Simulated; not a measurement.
# Rb on Ag(111): change of the work function

How does Rb on the hcp site change the work function of Ag(111) as the layer fills?

Calculated with an electronic-structure code; plane-wave DFT, PBE, built-in PAW, in the first sound run; inputs show where later runs differ.

## 1. The structure

The cell holds 4 atoms: 4 Ag. Its edges and angles: a = 2.892 Å, b = 2.892 Å, c = 25.084 Å, α = 90.0°, β = 90.0°, γ = 60.0°. Vacuum lies along c.

Structure file:

```cif
data_structure
_symmetry_space_group_name_H-M 'P 1'
_symmetry_Int_Tables_number 1
_cell_length_a 2.8921
_cell_length_b 2.8921
_cell_length_c 25.0841
_cell_angle_alpha 90.000
_cell_angle_beta 90.000
_cell_angle_gamma 60.000
_cell_volume 181.70
loop_
_atom_site_label
_atom_site_type_symbol
_atom_site_fract_x
_atom_site_fract_y
_atom_site_fract_z
_atom_site_occupancy
Ag1 Ag 0.00000 0.00000 0.35879 1
Ag2 Ag 0.33333 0.33333 0.45293 1
Ag3 Ag 0.66667 0.66667 0.54707 1
Ag4 Ag 0.00000 0.00000 0.64121 1
```

## 2. The clean slab

The bare slab comes first, as the zero from which every change is counted. The two lowest layers are held at bulk places and the upper ones relax. The dipole correction removes the false field that a one-sided slab makes across the periodic vacuum, so each face gets a flat vacuum level of its own.

File input.yaml:

```yaml
crystal:
  lattice:
    - [2.8920667351, 0.0, 0.0]
    - [1.4460333675, 2.504603262, 0.0]
    - [0.0, 0.0, 25.084087803]
  atoms:
    - { symbol: Ag, position: [0.0, 0.0, 0.3587931947] }
    - { symbol: Ag, position: [0.3333333333, 0.3333333333, 0.4529310649] }
    - { symbol: Ag, position: [0.6666666667, 0.6666666667, 0.5470689351] }
    - { symbol: Ag, position: [0.0, 0.0, 0.6412068053] }
kpoints:
  mp_grid: { grid: [12, 12, 1] }
hamiltonian:
  xc: pbe
scf:
  occupations: { method: fermi_dirac, width: 0.1 }
  convergence: { dr2_threshold: 1.0e-08 }
efield:
  axis: 3
  dipole_correction: true
  ramp_position: 0.97
  ramp_width: 0.06
relax:
  f_tol: 0.02
  max_steps: 60
  constraints: [{ sites: [0, 1] }]
output:
  write_potential: true
  write_density: true
  volumetric_format: npy
```

Started as:

```
$ dft run input.yaml --threads 4 --pin off --max-ram 12288MiB --backend cpu --events-out ev --progress --plain --runs-dir out
```

Numbers of over 12 decimals in the logs are rounded to 6 here.

Log:

```text
Engine: dft, aarch64-unknown-linux-gnu
Pseudopotentials: kind: paw
Pseudopotential: Ag, paw, valence charge 19, recommended cutoff 420 eV (normal), Ag.paw
Functional definition: PBE
  parameter kappa = 0.804
  parameter beta = 0.066725
  exchange = pbe_x(kappa = kappa, mu = beta*pi^2/3)
  correlation = pbe_c(beta = beta)
Crystal: 4 atoms, lattice volume = 181.696 Å³
Basis set: ecut = 420 eV, 3551 PW (Γ), exchange–correlation on 40×40×360 points (8 copies of the dense FFT grid, shifted against one another)
Bands: 46, of which v1, the nominal top of the filled ones, is band 38 counted from 1 (37 counted from 0)
Symmetry: 6 space group operations
k-points: 19 of 144 (time reversal used)
Non-local potential: Ag, projectors of the file, l = 0: 3, l = 1: 2, l = 2: 2, l = 3: 1
PAW form: soft (Blöchl's): semilocal exchange-correlation on the pseudo side does not see the compensation charge
PAW one-centre angular grid: Ag, 590 points (default); XC on 64 Gauss nodes
Initial density: superposition of atomic densities (neutral atoms: chi_scale 0, normalization atom), corrected by the library's trained network
Initial wavefunctions: pseudopotential atomic-orbital guess
Functional: x = pbe(κ = 0.804, μ = 0.219515), c = pbe(β = 0.066725)
SCF iter   1: F=—  HF=-30361.536039 eV  |F-HF|=—  |Δ(HF+E_count)|=         —  Δρ=1.43e-3  dr2=2.13e-2  ethr=1.77e-3  p=0.000 e·Å  D=4.57e-14 V/Å  ΔV_dip=-0.00 eV  dr2_dipole=1.51e-9  V_vac-E_F(+/−)=4.39/4.39 eV  ⟨swp⟩=7.4  Hψ=3672  notcnv=0  defer=12
efield: sawtooth ramp at fractional position 0.9700 (set: `efield.ramp_position`, or a place that a band, a saddle search or an elastic batch's reference lends), width 0.0600; the density the first Hamiltonian is built on has a dipole p = 0.000 e·Å; the dipole correction subtracts the counter field D = 4.57e-14 V/Å, which shifts the + side's vacuum level by -0.00 eV against the − side's; the planar-averaged density in the ramp window peaks in size at 3.3e-6 e/Å³
preconditioner: auto → LDOS  [metal: Δε(μ)=0.132 eV  Ē_g=9.346 eV  σ=0.100 eV  W_gap=0.32  n_scr=18 (ndim 8)  ℏωp=18.3 eV  f_vac=0.583  D(μ)=0.82/eV (n_scr^D=6)  β→1.0]
SCF iter   2: F=—  HF=-30361.540494 eV  |F-HF|=—  |Δ(HF+E_count)|=   4.46e-3  Δρ=1.71e-3  dr2=1.09e-2  ethr=2.80e-5  p=-0.000 e·Å  D=-9.70e-6 V/Å  ΔV_dip=0.00 eV  dr2_dipole=2.60e-10  V_vac-E_F(+/−)=4.43/4.43 eV  ⟨swp⟩=2.2  Hψ=1740  notcnv=0  defer=25
SCF iter   3: F=—  HF=-30361.538916 eV  |F-HF|=—  |Δ(HF+E_count)|=   1.58e-3  Δρ=5.15e-4  dr2=3.95e-4  ethr=1.43e-5  p=-0.000 e·Å  D=-2.40e-6 V/Å  ΔV_dip=0.00 eV  dr2_dipole=6.36e-10  V_vac-E_F(+/−)=4.45/4.45 eV  ⟨swp⟩=2.0  Hψ=1312  notcnv=0  defer=25
SCF iter   4: F=—  HF=-30361.538833 eV  |F-HF|=—  |Δ(HF+E_count)|=   8.26e-5  Δρ=7.08e-5  dr2=1.22e-5  ethr=5.20e-7  p=-0.000 e·Å  D=-1.66e-6 V/Å  ΔV_dip=0.00 eV  dr2_dipole=2.09e-10  V_vac-E_F(+/−)=4.45/4.45 eV  ⟨swp⟩=3.2  Hψ=1672  notcnv=0  defer=25
SCF iter   5: F=—  HF=-30361.538818 eV  |F-HF|=—  |Δ(HF+E_count)|=   1.50e-5  Δρ=2.65e-5  dr2=1.77e-6  ethr=1.60e-8  p=-0.000 e·Å  D=-4.26e-8 V/Å  ΔV_dip=0.00 eV  dr2_dipole=2.43e-12  V_vac-E_F(+/−)=4.45/4.45 eV  ⟨swp⟩=2.6  Hψ=1527  notcnv=0  defer=25
SCF iter   6: F=—  HF=-30361.538866 eV  |F-HF|=—  |Δ(HF+E_count)|=   4.84e-5  Δρ=9.20e-6  dr2=1.40e-7  ethr=2.33e-9  p=0.000 e·Å  D=9.11e-8 V/Å  ΔV_dip=-0.00 eV  dr2_dipole=3.10e-13  V_vac-E_F(+/−)=4.46/4.46 eV  ⟨swp⟩=2.1  Hψ=1220  notcnv=0  defer=25
SCF iter   7: F=—  HF=-30361.538866 eV  |F-HF|=—  |Δ(HF+E_count)|=   3.56e-8  Δρ=3.14e-6  dr2=2.09e-8  ethr=1.84e-10  p=0.000 e·Å  D=3.63e-8 V/Å  ΔV_dip=-0.00 eV  dr2_dipole=4.86e-13  V_vac-E_F(+/−)=4.46/4.46 eV  ⟨swp⟩=2.4  Hψ=1593  notcnv=0  defer=25
SCF iter   8: F=-30361.538866 eV  HF=-30361.538866 eV  |F-HF|=2.70e-9  |Δ(HF+E_count)|=   5.37e-9  Δρ=6.78e-7  dr2=5.63e-10  ethr=1.32e-11  p=-0.000 e·Å  D=-3.59e-9 V/Å  ΔV_dip=0.00 eV  dr2_dipole=3.26e-14  V_vac-E_F(+/−)=4.46/4.46 eV  ⟨swp⟩=8.7  Hψ=5215  notcnv=0
SCF 1 converged in 8 iterations: F = -30361.538866 eV  dr2 = 5.63e-10
  greatest PAW one-centre occupation: 1.000 electrons in one spin orbital (limit 2), on the Ag atom at site 1 (counted from 0), in its partial waves of l = 0
relax step   1: F+E_penalty+E_count = -30361.53886649 eV  Δ(F+E_penalty+E_count) = +0.000e0 eV  max|allowed force component| = 1.394e-1 eV/Å  Δτ_max = 0.0000 Å  (8 SCF iters, accepted)
Initial density: handed on by an earlier stage of this run
Initial wavefunctions: those handed on with the density
iter 1 solved again at ethr=1.65e-5 eV; its pass at ethr=3.10e-3 eV (dr2=1.25e-2 eV) is discarded
SCF iter   1: F=—  HF=-30361.545693 eV  |F-HF|=—  |Δ(HF+E_count)|=         —  Δρ=2.56e-3  dr2=1.12e-2  ethr=1.65e-5  p=-0.000 e·Å  D=-2.39e-8 V/Å  ΔV_dip=0.00 eV  dr2_dipole=8.08e-5  V_vac-E_F(+/−)=4.45/4.45 eV  ⟨swp⟩=2.0  Hψ=3443  notcnv=0  defer=33
efield: sawtooth ramp at fractional position 0.9700 (set: `efield.ramp_position`, or a place that a band, a saddle search or an elastic batch's reference lends), width 0.0600; the density the first Hamiltonian is built on has a dipole p = -0.000 e·Å; the dipole correction subtracts the counter field D = -2.39e-8 V/Å, which shifts the + side's vacuum level by +0.00 eV against the − side's; the planar-averaged density in the ramp window peaks in size at 6.5e-7 e/Å³
preconditioner: auto → LDOS  [metal: Δε(μ)=0.209 eV  Ē_g=9.267 eV  σ=0.100 eV  W_gap=0.48  n_scr=18 (ndim 8)  ℏωp=18.3 eV  f_vac=0.579  D(μ)=0.92/eV (n_scr^D=6)  β→1.0]
SCF iter   2: F=—  HF=-30361.545710 eV  |F-HF|=—  |Δ(HF+E_count)|=   1.70e-5  Δρ=2.20e-3  dr2=1.62e-2  ethr=1.47e-5  p=0.001 e·Å  D=1.26e-3 V/Å  ΔV_dip=-0.03 eV  dr2_dipole=1.53e-3  V_vac-E_F(+/−)=4.40/4.43 eV  ⟨swp⟩=2.1  Hψ=1485  notcnv=0  defer=33
SCF iter   3: F=—  HF=-30361.542220 eV  |F-HF|=—  |Δ(HF+E_count)|=   3.49e-3  Δρ=4.16e-4  dr2=3.20e-4  ethr=1.47e-5  p=-0.002 e·Å  D=-1.87e-3 V/Å  ΔV_dip=0.05 eV  dr2_dipole=4.02e-5  V_vac-E_F(+/−)=4.49/4.44 eV  ⟨swp⟩=2.0  Hψ=1399  notcnv=0  defer=33
SCF iter   4: F=—  HF=-30361.542196 eV  |F-HF|=—  |Δ(HF+E_count)|=   2.40e-5  Δρ=2.30e-4  dr2=1.11e-4  ethr=4.21e-7  p=-0.001 e·Å  D=-1.01e-3 V/Å  ΔV_dip=0.03 eV  dr2_dipole=2.24e-7  V_vac-E_F(+/−)=4.47/4.44 eV  ⟨swp⟩=2.2  Hψ=1528  notcnv=0  defer=33
SCF iter   5: F=—  HF=-30361.542168 eV  |F-HF|=—  |Δ(HF+E_count)|=   2.84e-5  Δρ=3.25e-5  dr2=3.43e-6  ethr=1.46e-7  p=-0.001 e·Å  D=-1.14e-3 V/Å  ΔV_dip=0.03 eV  dr2_dipole=7.57e-7  V_vac-E_F(+/−)=4.47/4.44 eV  ⟨swp⟩=2.0  Hψ=1327  notcnv=0  defer=33
SCF iter   6: F=—  HF=-30361.542212 eV  |F-HF|=—  |Δ(HF+E_count)|=   4.44e-5  Δρ=1.26e-5  dr2=3.00e-7  ethr=4.51e-9  p=-0.001 e·Å  D=-1.17e-3 V/Å  ΔV_dip=0.03 eV  dr2_dipole=8.95e-9  V_vac-E_F(+/−)=4.47/4.44 eV  ⟨swp⟩=2.0  Hψ=1297  notcnv=0  defer=33
SCF iter   7: F=—  HF=-30361.542212 eV  |F-HF|=—  |Δ(HF+E_count)|=   9.42e-8  Δρ=3.85e-6  dr2=3.53e-8  ethr=3.94e-10  p=-0.001 e·Å  D=-1.17e-3 V/Å  ΔV_dip=0.03 eV  dr2_dipole=3.57e-12  V_vac-E_F(+/−)=4.47/4.44 eV  ⟨swp⟩=2.0  Hψ=1501  notcnv=0  defer=33
SCF iter   8: F=-30361.542212 eV  HF=-30361.542212 eV  |F-HF|=3.05e-9  |Δ(HF+E_count)|=   2.53e-8  Δρ=8.96e-7  dr2=1.20e-9  ethr=1.32e-11  p=-0.001 e·Å  D=-1.16e-3 V/Å  ΔV_dip=0.03 eV  dr2_dipole=2.29e-11  V_vac-E_F(+/−)=4.47/4.44 eV  ⟨swp⟩=9.0  Hψ=5321  notcnv=0
SCF 2 converged in 8 iterations: F = -30361.542212 eV  dr2 = 1.20e-9
relax step   2: F+E_penalty+E_count = -30361.54221216 eV  Δ(F+E_penalty+E_count) = -3.346e-3 eV  max|allowed force component| = 5.879e-2 eV/Å  Δτ_max = 0.1208 Å  (8 SCF iters, accepted)
SCF iter   1: F=—  HF=-30361.543977 eV  |F-HF|=—  |Δ(HF+E_count)|=         —  Δρ=9.71e-4  dr2=1.77e-3  ethr=2.01e-5  p=-0.001 e·Å  D=-1.16e-3 V/Å  ΔV_dip=0.03 eV  dr2_dipole=5.25e-5  V_vac-E_F(+/−)=4.48/4.45 eV  ⟨swp⟩=3.8  Hψ=2048  notcnv=0  defer=33
efield: sawtooth ramp at fractional position 0.9700 (set: `efield.ramp_position`, or a place that a band, a saddle search or an elastic batch's reference lends), width 0.0600; the density the first Hamiltonian is built on has a dipole p = -0.001 e·Å; the dipole correction subtracts the counter field D = -1.16e-3 V/Å, which shifts the + side's vacuum level by +0.03 eV against the − side's; the planar-averaged density in the ramp window peaks in size at 7.8e-7 e/Å³
preconditioner: auto → LDOS  [metal: Δε(μ)=0.206 eV  Ē_g=9.288 eV  σ=0.100 eV  W_gap=0.47  n_scr=18 (ndim 8)  ℏωp=18.3 eV  f_vac=0.581  D(μ)=0.89/eV (n_scr^D=6)  β→1.0]
SCF iter   2: F=—  HF=-30361.544031 eV  |F-HF|=—  |Δ(HF+E_count)|=   5.33e-5  Δρ=9.28e-4  dr2=2.53e-3  ethr=2.33e-6  p=-0.002 e·Å  D=-1.70e-3 V/Å  ΔV_dip=0.04 eV  dr2_dipole=3.84e-5  V_vac-E_F(+/−)=4.50/4.46 eV  ⟨swp⟩=2.7  Hψ=1897  notcnv=0  defer=33
SCF iter   3: F=—  HF=-30361.543457 eV  |F-HF|=—  |Δ(HF+E_count)|=   5.73e-4  Δρ=1.90e-4  dr2=6.10e-5  ethr=2.33e-6  p=-0.001 e·Å  D=-6.14e-4 V/Å  ΔV_dip=0.02 eV  dr2_dipole=4.87e-6  V_vac-E_F(+/−)=4.47/4.45 eV  ⟨swp⟩=2.0  Hψ=1396  notcnv=0  defer=33
SCF iter   4: F=—  HF=-30361.543444 eV  |F-HF|=—  |Δ(HF+E_count)|=   1.35e-5  Δρ=8.92e-5  dr2=1.40e-5  ethr=8.03e-8  p=-0.001 e·Å  D=-8.67e-4 V/Å  ΔV_dip=0.02 eV  dr2_dipole=8.57e-9  V_vac-E_F(+/−)=4.47/4.45 eV  ⟨swp⟩=2.5  Hψ=1546  notcnv=0  defer=33
SCF iter   5: F=—  HF=-30361.543441 eV  |F-HF|=—  |Δ(HF+E_count)|=   2.96e-6  Δρ=1.46e-5  dr2=9.74e-7  ethr=1.84e-8  p=-0.001 e·Å  D=-8.27e-4 V/Å  ΔV_dip=0.02 eV  dr2_dipole=2.55e-7  V_vac-E_F(+/−)=4.47/4.45 eV  ⟨swp⟩=2.0  Hψ=1332  notcnv=0  defer=33
SCF iter   6: F=—  HF=-30361.543462 eV  |F-HF|=—  |Δ(HF+E_count)|=   2.13e-5  Δρ=4.76e-6  dr2=6.36e-8  ethr=1.28e-9  p=-0.001 e·Å  D=-8.00e-4 V/Å  ΔV_dip=0.02 eV  dr2_dipole=9.83e-9  V_vac-E_F(+/−)=4.47/4.45 eV  ⟨swp⟩=2.0  Hψ=1200  notcnv=0  defer=33
SCF iter   7: F=—  HF=-30361.543462 eV  |F-HF|=—  |Δ(HF+E_count)|=   2.79e-8  Δρ=1.89e-6  dr2=1.05e-8  ethr=1.32e-11  p=-0.001 e·Å  D=-7.97e-4 V/Å  ΔV_dip=0.02 eV  dr2_dipole=1.56e-11  V_vac-E_F(+/−)=4.47/4.45 eV  ⟨swp⟩=9.1  Hψ=5612  notcnv=0
SCF iter   8: F=-30361.543462 eV  HF=-30361.543462 eV  |F-HF|=1.14e-9  |Δ(HF+E_count)|=   4.16e-9  Δρ=4.66e-7  dr2=2.72e-10  ethr=1.32e-11  p=-0.001 e·Å  D=-7.96e-4 V/Å  ΔV_dip=0.02 eV  dr2_dipole=1.28e-13  V_vac-E_F(+/−)=4.47/4.45 eV  ⟨swp⟩=8.2  Hψ=5047  notcnv=0
SCF 3 converged in 8 iterations: F = -30361.543462 eV  dr2 = 2.72e-10
relax step   3: F+E_penalty+E_count = -30361.54346218 eV  Δ(F+E_penalty+E_count) = -1.250e-3 eV  max|allowed force component| = 3.526e-3 eV/Å  Δτ_max = 0.0437 Å  (8 SCF iters, accepted)
NSCF: frozen V_eff on 19 k-points
the band table was solved once a step of the walk had ended and its energy, with any forces and stress, was formed, with the checks that follow a solve (4634 applications of the Hamiltonian). They found nothing against the state; the energy, forces and stress were not computed again (output.eigenvalues in the input reference)
SCF converged after 8 iterations
Free energy (F): -30361.543462 eV
Harris-Foulkes:  -30361.543462 eV  (|F-HF|=1.14e-9)
Internal energy: -30361.511446 eV  (E = F + TS)
E sigma→0 (E₀):  -30361.527454 eV
Entropy (-TS):   -0.032016 eV (-8.004 meV/atom)
Fermi energy:    3.774940 eV
Dipole field:    D = -0.000797 V/Å  (p = -0.000800 e·Å, saw-weighted, corrected)
Work function:   Φ+ = 4.4694 eV   Φ− = 4.4494 eV
Levels:          The Fermi level and band energies are counted from a zero that moves with the ramp; work functions are not
--- Per-component energies (eV) ---
  E_band       = -1960.547772
  E_kinetic    = 2109.099074
  E_local      = -128020.276721  (includes V_loc(G=0)·N_el)
  E_nonlocal   = 320.756909
  E_hartree    = 63107.808712
  E_xc         = -738.272181
  E_vxc        = -937.843934  (∫ρ·V_xc dr)
  E_paw        = -15609.056264  (= ΣΔE_a)
  E_vpaw       = -1647.903651  (= ΣTr[D̂ρ^β])
  E_aug_tail   = 0.001306  (compensation charges beyond the density's cutoff)
  E_efield     = 0.000000  (sawtooth field / dipole correction)
  E_vefield    = 0.001582  (∫n·V_field dr)
  E_ewald      = 48468.427718
  E_smearing   = -0.032016  (= −TS)
  E_closure    = -0.000000  (closes the sum)
  Σ components = -30361.543462   (vs F -30361.543462, Δ=0.00e0)
--- Forces (eV/Å), atoms counted from 1 ---
  atom   1  Ag    -0.00000000     0.00000000    -0.13252267
  atom   2  Ag     0.00000000    -0.00000000     0.12981901
  atom   3  Ag    -0.00000000    -0.00000000     0.00352623
  atom   4  Ag    -0.00000000     0.00000000    -0.00082127
  max |Σ_I F_I| component: 1.31e-6 eV/Å
--- Band table (eV; the first three rows and the last of 19) ---
  k-point 0: bands = [... 34 lower, 0.3804, 0.4880, 0.4880, 0.7234, 0.7234, 2.7357, 3.9494, 7.7601, ... 4 higher]
  k-point 1: bands = [... 34 lower, 0.3192, 0.4035, 0.4876, 0.7293, 1.0045, 3.0032, 4.3438, 7.8970, ... 4 higher]
  k-point 2: bands = [... 34 lower, 0.1786, 0.4121, 0.4831, 0.7430, 1.5725, 3.6517, 5.3129, 8.3086, ... 4 higher]
  k-point 18: bands = [... 34 lower, 0.6631, 0.6714, 7.1502, 7.3285, 7.3357, 8.0731, 8.0825, 8.4313, ... 4 higher]
--- Relaxed structure (3 steps of the walk, 3 accepted, 0 SCFs on fresh bases) ---
  F+E_penalty+E_count = -30361.54346218 eV   max|allowed force component| = 3.526e-3 eV/Å
  atoms:
    - { symbol: Ag, position: [0.0, 0.0, 0.3587931947] }
    - { symbol: Ag, position: [0.333333, 0.333333, 0.452931] }
    - { symbol: Ag, position: [0.666667, 0.666667, 0.548158] }
    - { symbol: Ag, position: [2.5445411143007138e-18, -1.1400014308197316e-18, 0.644283] }
```

Elapsed: 19 s, on 4 threads of Arm Neoverse N1, shared host; peak memory 0.5 GiB; 71 s of CPU time.

Relaxation path:

```csv
step,energy less that of the first step (eV),largest force component (eV/Å)
1,0.0000,0.1394
2,-0.0033,0.0588
3,-0.0046,0.0035
```

The run keeps the 6 symmetry operations that it works with, so distortions that break them were not tested.

The atoms that moved most (Å):

```
atom     dx     dy     dz  length
 Ag4  0.000  0.000  0.077   0.077
 Ag3  0.000  0.000  0.027   0.027
```

Numbers from this step:

```yaml
energy_at_zero_smearing: -30361.5275 eV
work_function_upper_face: 4.469 eV
dipole_along_the_normal: -8.00e-4 e·Å
```

Running mean over 2.361 Å of the planar mean; the ramp of the sawtooth is left out. Electron's electrostatic potential energy less the Fermi level against z:

```csv
z (Å),electron's electrostatic potential energy less the Fermi level (eV)
3.5,4.45
4.0,4.45
4.5,4.45
5.0,4.44
5.5,4.43
6.0,4.38
6.5,4.19
7.0,3.48
7.5,1.20
8.0,-2.25
8.5,-4.95
9.0,-5.85
9.5,-6.00
10.0,-6.03
10.5,-6.04
11.0,-6.05
11.5,-6.03
12.0,-5.92
12.5,-5.85
13.0,-5.89
13.5,-5.99
14.0,-5.97
14.5,-5.78
15.0,-5.68
15.5,-5.78
16.0,-5.86
16.5,-5.38
17.0,-3.28
17.5,0.148
18.0,2.97
18.5,4.08
19.0,4.36
19.5,4.44
20.0,4.46
20.5,4.47
21.0,4.47
21.5,4.47
22.0,4.47
```

The relaxation took 3 steps and lowered the energy by 0.0046 eV; the largest force on the free atoms ends at 0.0035 eV/Å.

The work function of the upper face is 4.47 eV.

(Continued in part 2 of 5.)

[Logs are printed without paths, hosts, clocks, repeated set-up lines and the standing remarks that a program may print on its own settings, such as how far it seeks lower states.]

[Hosts, paths, dates, database ids (printed as entryN), source tags and the programs' standing remarks are cut or masked in the printed files.]

[Maps of the electrostatic potential energy from the program leave out the sawtooth potential of an applied field or a dipole correction, so their vacuum need not be flat; planar profiles and work functions include it.]
